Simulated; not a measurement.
# From PBE to G0W0: GeH/GeH/GeH (chair multilayer), part 3 of 3

Aim: the quasiparticle gap of GeH/GeH/GeH (chair multilayer), starting from PBE.

PBE, then G0W0 on it, plane waves, PAW. Known limits of the many-body steps: finite bands, screening cutoff and k mesh; no spin-orbit coupling in G0W0; screening cutoff under 40 eV in some runs.

So far. Step 3 (The PBE band structure): Over mesh and path the gap is 0.903 eV, direct, at k = Γ. The program's warnings for this run: xc potential rough in thin density. Step 4 (The quasiparticle correction): Over 2 of 3 irreducible mesh points the G0W0 gap is 1.517 eV, direct, at k = Γ. The PBE gap of this run on the mesh is 0.881 eV. The two states that bound the G0W0 gap lie that far apart at the start, so the correction of the gap is 1.517 − 0.881 = +0.636 eV.

## Step 5: Spin-orbit coupling

This run has two-component orbitals with spin-orbit coupling.

This step: DFT, PBE with spin-orbit coupling, plane waves, PAW; PAW set soft_1.

File input.yaml:

```yaml
crystal:
  lattice:
    - [4.0482442439, 0.0, 0.0]
    - [-2.024122122, 3.505882356, 0.0]
    - [0.0, 0.0, 50.2]
  atoms:
    - { symbol: Ge, position: [0.3333333333, 0.6666666667, 0.4112319098] }
    - { symbol: Ge, position: [0.6666666667, 0.3333333333, 0.3966065444] }
    - { symbol: H, position: [0.3333333333, 0.6666666667, 0.4420384565] }
    - { symbol: H, position: [0.6666666667, 0.3333333333, 0.3657228856] }
    - { symbol: Ge, position: [0.3333333333, 0.6666666667, 0.5072581093] }
    - { symbol: Ge, position: [0.6666666667, 0.3333333333, 0.4927418907] }
    - { symbol: H, position: [0.3333333333, 0.6666666667, 0.5380707984] }
    - { symbol: H, position: [0.6666666667, 0.3333333333, 0.4619292016] }
    - { symbol: Ge, position: [0.3333333333, 0.6666666667, 0.6033934556] }
    - { symbol: Ge, position: [0.6666666667, 0.3333333333, 0.5887680902] }
    - { symbol: H, position: [0.3333333333, 0.6666666667, 0.6342771144] }
    - { symbol: H, position: [0.6666666667, 0.3333333333, 0.5579615435] }
  periodic: [true, true, false]
kpoints:
  mp_grid: { grid: [6, 6, 1] }
  band_path:
    path: [[0.0, 0.0, 0.0], [0.5, 0.0, 0.0], [0.3333333333, 0.3333333333, 0.0]]
    npoints: 1
hamiltonian:
  xc: pbe
  pseudopotentials: { kind: paw_fr, paw: { folder: soft_1 } }
scf:
  occupations: { method: fermi_dirac, width: 0.02 }
  n_extra_bands: 16
magnetization:
  noncollinear: true
  spin_orbit: true
output:
  eigenvalues: true
  forces: true
  stress: true
```

Run with:

```sh
$ dft run input.yaml --threads 4 --pin off --max-ram 17510MiB --backend cpu --events-out ev --progress --plain --runs-dir out
```

Numbers of over 12 decimals in the logs are rounded to 6 here.

The program printed:

```text
[...]
non-collinear run that drives no moment, with spin-orbit: no starting moment large enough to seed its density (crystal.atoms[].spin), no starting occupations that ask for one, no magnetisation constraint and no magnetic field, so the semilocal B_xc is pinned to zero
Crystal: 12 atoms, lattice volume = 712.472 Å³
Basis set: ecut = 420 eV, 13979 PW (Γ), exchange–correlation on 60×60×720 points (8 copies of the dense FFT grid, shifted against one another)
Bands: 106, of which v1, the nominal top of the filled ones, is band 90 counted from 1 (89 counted from 0)
Symmetry: 12 space group operations + 12 with time reversal
[...]
k-points: 7 of 36
Projection manifold: j_resolved (fully-relativistic pseudo-atomic orbitals)
[...]
SCF iter   1: F=—  HF=-25865.782355 eV  |F-HF|=—  |Δ(HF+E_count)|=         —  Δρ=3.01e-2  dr2=5.24e0  dr2_m=0.00e0 (ungated)  ethr=3.10e-3  |M|=0.00e0 ∫|m|=0.00e0 μB  |m|>n=0.0e0 m-floor=0.0e0 τ_xc=0.0e0  β_m=0.30  ⟨swp⟩=9.4  Hψ=1940  notcnv=0
[...]
spin=Noncollinear: Resta preconditioning applied to the charge; magnetization (m_x, m_y, m_z) channels mix plain (no charge-response kernel on spin).
SCF iter   2: F=—  HF=-25865.003014 eV  |F-HF|=—  |Δ(HF+E_count)|=   7.79e-1  Δρ=1.99e-2  dr2=2.36e0  dr2_m=0.00e0 (ungated)  ethr=3.10e-3  |M|=0.00e0 ∫|m|=0.00e0 μB  |m|>n=0.0e0 m-floor=0.0e0 τ_xc=0.0e0  β_m=0.60  ⟨swp⟩=1.9  Hψ=456  notcnv=0  defer=56
[...]
site 11: m = (+0.0000, +0.0000, +0.0000) μB, |m| = 0.0000 μB  (R = 0.64 Å)
Free energy (F): -25864.417010 eV
[...]
Internal energy: -25864.417010 eV  (E = F + TS)
E sigma→0 (E₀):  -25864.417010 eV
Fermi energy:    -4.385444 eV
[...]
--- Forces (eV/Å), atoms counted from 1 ---
  atom   1  Ge     0.00000000     0.00000000    -0.05238313
  atom   2  Ge    -0.00000000    -0.00000000    -0.05333811
  atom   3  H     -0.00000000     0.00000000    -0.01084023
  atom   4  H      0.00000000     0.00000000    -0.01231886
  atom   5  Ge     0.00000000     0.00000000    -0.00938861
  atom   6  Ge    -0.00000000    -0.00000000     0.00938861
  atom   7  H     -0.00000000    -0.00000000    -0.00903160
  atom   8  H      0.00000000     0.00000000     0.00903160
  atom   9  Ge     0.00000000     0.00000000     0.05333811
  atom  10  Ge    -0.00000000    -0.00000000     0.05238313
  atom  11  H     -0.00000000    -0.00000000     0.01231886
  atom  12  H      0.00000000     0.00000000     0.01084023
  max |Σ_I F_I| component: 1.80e-17 eV/Å
--- 2D stress c σ (N/m, compression-positive) ---
        1.643522       0.000000       0.000000
        0.000000       1.643522       0.000000
        0.000000       0.000000       0.000000
  P = ½ c Tr σ = 1.6435 N/m
--- Band table (eV; the first three rows and the last of 7) ---
  k-point 0: bands = [... 86 lower, -4.8231, -4.8231, -4.7923, -4.7923, -3.9827, -3.9827, -3.7251, -3.7251, ... 12 higher]
  k-point 1: bands = [... 86 lower, -5.4333, -5.4333, -5.3995, -5.3995, -2.5698, -2.5698, -2.4791, -2.4791, ... 12 higher]
  k-point 2: bands = [... 86 lower, -6.1510, -6.1510, -6.1147, -6.1147, -3.0221, -3.0221, -2.8001, -2.8001, ... 12 higher]
  k-point 6: bands = [... 86 lower, -7.6172, -7.6172, -7.5894, -7.5894, -1.3098, -1.3098, -1.1443, -1.1443, ... 12 higher]
  ° read free of the cell's end (the report's vacuum.weakly_bound_levels)
[key lines of the parts left out:]
SCF converged after 9 iterations
Magnetization: |M| = 0.0000 μB,  M = (+0.0000, +0.0000, +0.0000) μB
```

Wall time 20 s (4 threads of AMD EPYC 9R45, shared host); peak memory 4.3 GiB.

Numbers from this step:

```
gap                             : 0.8096 eV
valence top at                  : Γ
conduction bottom at            : Γ
least direct gap                : 0.8096 eV
cell height                     : 50.20 Å
thickness between outer atoms   : 13.48 Å
ionisation potential (top face) : 4.792 eV
electron affinity (top face)    : 3.983 eV
```

Over mesh and listed points the gap is 0.810 eV, direct, at k = Γ. PBE+SOC against PBE: 0.810 − 0.903 = −0.093 eV, with the same mesh, set of files (read in its fully relativistic form for the spin-orbit run) and cutoff, and both edges at the same k points. The spin-orbit run sees mesh and listed points alone, so its gap is an upper bound: the coupling can move an edge off these points, and the change over the zone, its sign included where it is small, is not known.

## Step 6: Side by side

Each gap is the least one over the points named; times are wall times on shared hosts, not benchmarks. A G0W0 time includes the run's own self-consistent start. Runs with listed points see these and the mesh alone, so an edge that moves elsewhere is missed. Rows marked * are further runs, not shown as steps, whose inputs differ from the G0W0 step on the same start in the columns given; solver thresholds can differ too.

```
    level   mesh       files, cutoff  bands summed, screening                          points  gap (eV)  valence top  conduction bottom  least direct gap (eV)   time
      PBE  6×6×1  soft_1 PAW, 420 eV                        -                   mesh and path     0.903            Γ                  Γ                  0.903  4.8 s
  PBE+SOC  6×6×1  soft_1 PAW, 420 eV                        -          mesh and listed points     0.810            Γ                  Γ                  0.810   20 s
G0W0@PBE*  3×3×1  soft_1 PAW, 420 eV               284, 28 eV  2 of 3 irreducible mesh points     1.383            Γ                  Γ                  1.383   12 s
 G0W0@PBE  3×3×1  soft_1 PAW, 420 eV               616, 50 eV  2 of 3 irreducible mesh points     1.517            Γ                  Γ                  1.517   35 s
```

## Step 7: Summary of results

```json
{"PBE gap over mesh and path": "0.903 eV, direct, at k = Γ", "G0W0@PBE gap over 2 of 3 irreducible mesh points": "1.517 eV, direct, at k = Γ", "PBE+SOC gap over mesh and listed points": "0.810 eV", "GW settings": "3×3×1 mesh, 571 empty bands, screening to 50 eV, PAW set soft_1 files", "known limits": "finite bands, screening cutoff and k mesh; no spin-orbit coupling in G0W0; screening cutoff under 40 eV in some runs"}
```

**Reading.** Over 2 of 3 irreducible mesh points the G0W0 gap is 1.517 eV, direct, at k = Γ. The PBE gap of this run on the mesh is 0.881 eV. The two states that bound the G0W0 gap lie that far apart at the start, so the correction of the gap is 1.517 − 0.881 = +0.636 eV. The valence state moves by −4.913 − (−4.807) = −0.106 eV and the conduction state by −3.396 − (−3.925) = +0.529 eV, on the run's own scale; with 284 bands the edge states move by +0.215 and +0.716 eV, so the split between the edges depends on the bands and cutoff. Both edges that PBE shows over mesh and path lie at k points where levels were corrected. Levels at other points were not corrected, so a lower G0W0 gap elsewhere in the zone is not ruled out. From 284 bands and 28 eV to 616 bands and 50 eV the gap moves by 1.517 − 1.383 = +0.134 eV; bands and screening cutoff rise together, so their parts are not told apart. Two runs can't test a law of convergence, so the limit is not known. PBE+SOC against PBE: 0.810 − 0.903 = −0.093 eV, with the same mesh, set of files (read in its fully relativistic form for the spin-orbit run) and cutoff, and both edges at the same k points. The spin-orbit run sees mesh and listed points alone, so its gap is an upper bound: the coupling can move an edge off these points, and the change over the zone, its sign included where it is small, is not known. What spin-orbit coupling does to the G0W0 levels was not computed, so no sum with the G0W0 gap is formed. The G0W0 runs are scalar-relativistic. No pair of G0W0 runs that differ in the mesh alone is shown (3×3×1 is a supercell whose nearest images lie 12 Å apart), so the error from the mesh is not known here. G0W0 is shown with one set of atomic data (soft_1 PAW), so the error from the files is not known here. A screening cutoff under 40 eV is crude: G0W0@PBE with 284 bands at 28 eV.

[Paths, hosts, dates, memory and timing lines, banners, echoed tables and standing remarks are left out of the program output.]

[Logs are printed without paths, hosts, clocks, repeated set-up lines and the standing remarks that a program may print on its own settings, such as how far it seeks lower states.]

[Runs of the session that timed out or met a known fault of the program may be left out.]

[Cells called generated may have been cut or substituted from an entry of the Crystallography Open Database or the Materials Project.]

[Hosts, paths, dates, database ids (printed as entryN), source tags and the programs' standing remarks are cut or masked in the printed files.]
